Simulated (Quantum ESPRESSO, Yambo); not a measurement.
# WO2 (2H monolayer): Bethe-Salpeter spectra with Yambo, part 4 of 4

Wanted: excitons and ε₂ of WO2 (2H monolayer).

Quantum ESPRESSO 7.5 and Yambo 5.3.0; PBE and many-body steps on it, plane waves. Known limits of the many-body steps: not at the basis limit; no spin-orbit coupling; bindings not settled in the k mesh.

So far. Step 18 (k mesh (15×15×1)): The lowest state lies at 2.493 eV, 0.868 eV under the direct gap. Step 19 (Empty states on the mesh, 18×18×1 mesh, 31 bands): On this mesh the gap is 1.366 eV.

## (20) Conversion and set-up

This step: Yambo 5.3.0; conversion and set-up on PBE, plane waves, norm-conserving pseudopotentials.

Run with:

```sh
$ (cd o/x.save; p2y > p2y.log; mv SAVE ../..); yambo > setup.log
```

The program printed:

```text
 Yambo, version 5.3.0

 [02] CORE Variables Setup
 =========================

  [02.01] Unit cells
  ==================

  Cell kind             :  HCP
  Atoms in the cell     :  W  O
  number of W  atoms    :  1
  number of O  atoms    :  2

  List of atomic masses
  Mass of W     :  183.8400
  Mass of O     :  15.99900

  List of atomic coordinates    : [cc]
  W1       : -0.26776E-09   3.0918       14.173      order 1
  O1       :   2.67762   1.54592  16.50579  order 2
  O2       :   2.67762   1.54592  11.84010  order 3

[...]
Q [ 1]         [rlu]:  0.000000  0.000000  0.000000
 Q [ 2]         [rlu]: -0.14202E-17  0.55556E-01   0.0000
 Q [ 3]         [rlu]: -0.28403E-17  0.11111       0.0000
[...]
Q [ 8]         [rlu]: -0.99411E-17  0.38889       0.0000
 Q [ 9]         [rlu]: -0.11361E-16  0.44444       0.0000
 Q [10]         [rlu]:  0.12781E-16 -0.50000       0.0000
     [... 25 further rows ...]
 Q [36]         [rlu]:  0.277778  0.333333  0.000000
 Q [37]         [rlu]:  0.333333  0.333333  0.000000

  [03.01] X indexes
  =================

   [03.01.01] Sigma indexes
   ========================

 [06] Game Over & Game summary
```

## (21) k mesh (18×18×1)

This step: Bethe-Salpeter equation on PBE with a scissors shift, plane waves, norm-conserving pseudopotentials.

Input file bse12.in:

```
optics
bss
bse
em1s
dipoles
rim_cut
rim_w
RandQpts= 3000000
RandGvec= 100 RL
CUTGeo= "slab z"
RandGvecW= 9 RL
Chimod= "HARTREE"
BSKmod= "SEX"
BSEmod= "resonant"
BSSmod= "d"
BSENGexx= 30 Ry
BSENGBlk= 4 Ry
% BSEQptR
 1 | 1 |
%
% BSEBands
 12 | 18 |
%
% BEnRange
 0 | 6 | eV
%
% BDmRange
 0.1 | 0.1 | eV
%
BEnSteps= 121
% BLongDir
 1 | 0 | 0 |
%
% BndsRnXs
 1 | 31 |
%
NGsBlkXs= 4 Ry
% LongDrXs
 1 | 1 | 0 |
%
% KfnQP_E
 1.466 | 1.0 | 1.0 |
%
WRbsWF
```

Run with:

```sh
$ OMP_NUM_THREADS=1 mpirun -n 4 yambo -F bse12.in -J bse12 -C bse12 > bse12.log
```

The program printed:

```text
 Yambo, version 5.3.0

 [02] CORE Variables Setup
 =========================

  [... cell, symmetries and grids as in the set-up ...]

  [02.05] Energies & Occupations
  ==============================

  [X] === General ===
  [X] Electronic Temperature                        :  0.000000  0.000000 [eV K]
  [X] Bosonic    Temperature                        :  0.000000  0.000000 [eV K]
  [X] Finite Temperature mode                       : no
  [X] El. density                                   :  0.24923E+24 [cm-3]
[...]
< -Wc [G = 5,G`=0] > 0.974516E-5  0.00000 * < -Wc [G = 6,G`=0] > 0.923746E-5  0.00000
     < -Wc [G = 7,G`=0] > 0.923746E-5  0.00000 * < -Wc [G = 8,G`=0] >-0.241029E-5  0.00000
     < -Wc [G = 9,G`=0] >-0.241029E-5  0.00000

    [09.01.05.04] Screened interaction header I/O
    =============================================

    [09.01.05.05] Main kernel loop
    ==============================

    [09.01.05.06] Wave-Function Phases
    ==================================

    [BSE] WF phases found       :  92.72844 [o/o]

   [09.01.06] BSE solver(s) @q1
   ============================

   [09.01.07] Diago Solver @q1
   ===========================

 [12] Game Over & Game summary
```

Numbers from this step:

| Property | Result |
| --- | --- |
| transitions in the window | 3240 |
| direct gap of the transition levels | 3.362 eV |
| lowest state | 2.512 eV |
| first strong exciton (over a fiftieth of the strongest listed) | 2.512 eV |
| binding of the lowest state below the direct gap | 0.8496 eV |

The lowest state lies at 2.512 eV, 0.850 eV under the direct gap.

## (22) The runs together

```
                                   run     mesh  transitions  broadening (eV)  direct gap (eV)  lowest state (eV)  binding (eV)  tallest peak (eV)  height
                              excitons    9×9×1          810              0.1            3.362              2.358         1.003               4.20    24.0
                      levels from G0W0    9×9×1          810              0.1            3.362              2.357         1.005               4.25    23.5
            triplet (no exchange term)    9×9×1          810              0.1            3.362              2.318         1.044                  -       -
                   beyond Tamm-Dancoff    9×9×1          810              0.1            3.362              2.356         1.006               4.20    22.2
                 finite momentum (q 2)    9×9×1          810              0.1                -              2.421             -               5.15   0.342
                 finite momentum (q 3)    9×9×1          810              0.1                -              2.677             -               3.05   0.201
RPA with local fields (no direct term)    9×9×1          810              0.1            3.362                  -             -               6.25    15.0
                      k mesh (12×12×1)  12×12×1         1440              0.1            3.362              2.451         0.910               4.05    17.8
                      k mesh (15×15×1)  15×15×1         2250              0.1            3.362              2.493         0.868               3.65    15.5
                      k mesh (18×18×1)  18×18×1         3240              0.1            3.362              2.512         0.850               3.70    15.8
```

## (23) Summary of results

```yaml
excitons: lowest state 2.358 eV (not settled in the k mesh)
levels_from_g0w0: lowest state 2.357 eV (not settled in the k mesh)
triplet_no_exchange_term: lowest state 2.318 eV (not settled in the k mesh)
beyond_tamm_dancoff: lowest state 2.356 eV (not settled in the k mesh)
finite_momentum_q_2: lowest state 2.421 eV (not settled in the k mesh)
finite_momentum_q_3: lowest state 2.677 eV (not settled in the k mesh)
rpa_with_local_fields_no_direct_term: tallest peak 6.2 eV
k_mesh_12x12x1: lowest state 2.451 eV (not settled in the k mesh)
k_mesh_15x15x1: lowest state 2.493 eV (not settled in the k mesh)
k_mesh_18x18x1: lowest state 2.512 eV (not settled in the k mesh)
```

What this shows: On the 9×9×1 mesh the lowest exciton lies at 2.358 eV, 1.003 eV below the direct gap. The binding falls with the mesh: 1.00 eV on 9×9×1, 0.91 eV on 12×12×1, 0.87 eV on 15×15×1 and 0.85 eV on 18×18×1. A line in one over the number of k points through the two densest ends at 0.81 eV, a rough limit. Levels from G0W0, against «excitons (9×9×1)»: the lowest state stays within 0.01 eV (keys changed: KfnQP_E, BEnRange and BEnSteps). Triplet (no exchange term), against «excitons (9×9×1)»: the lowest state moves by −0.040 eV (keys changed: BSENGexx, BEnRange and BEnSteps). Triplets are dark. Beyond Tamm-Dancoff, against «excitons (9×9×1)»: the lowest state stays within 0.01 eV (keys changed: BSEmod, BEnRange and BEnSteps). Finite momentum (q 2), against «excitons (9×9×1)»: the lowest state moves by +0.062 eV (keys changed: BSEQptR, BEnRange and BEnSteps). Finite momentum (q 3), against «excitons (9×9×1)»: the lowest state moves by +0.319 eV (keys changed: BSEQptR, BEnRange and BEnSteps). RPA with local fields (no direct term), against «excitons (9×9×1)»: the tallest peak goes from 4.20 eV to 6.25 eV (keys changed: BSKmod, BSSmod and BSHayTrs). k mesh (12×12×1), against «excitons (9×9×1)»: the lowest state moves by +0.093 eV (keys changed: BndsRnXs, NGsBlkXs, BSENGBlk, BEnRange, BEnSteps and the mesh). k mesh (15×15×1), against «k mesh (12×12×1)»: the lowest state moves by +0.042 eV (keys changed: BEnRange, BEnSteps and the mesh). k mesh (18×18×1), against «k mesh (15×15×1)»: the lowest state moves by +0.019 eV. A rigid shift treats all transitions alike. In the G0W0 table the openings from the upper filled bands to the empty bands at the same k run from +0.89 to +2.18 eV (median +1.80), where the shift is +1.47 eV, so peaks stand off by such differences. Lines within a few meV of each other can be one level split by numerical noise, or distinct levels. Screening is static and electronic alone, and only transitions inside the band window count. The many-body steps are scalar-relativistic: spin-orbit coupling is not in them.

[Paths, hosts, dates, memory and timing lines, banners, echoed tables and standing remarks are left out of the program output.]

[Logs are printed without paths, hosts, clocks, repeated set-up lines and the standing remarks that a program may print on its own settings, such as how far it seeks lower states.]

[Runs of the session that timed out or met a known fault of the program may be left out.]

[Hosts, paths, dates, database ids (printed as entryN), source tags and the programs' standing remarks are cut or masked in the printed files.]
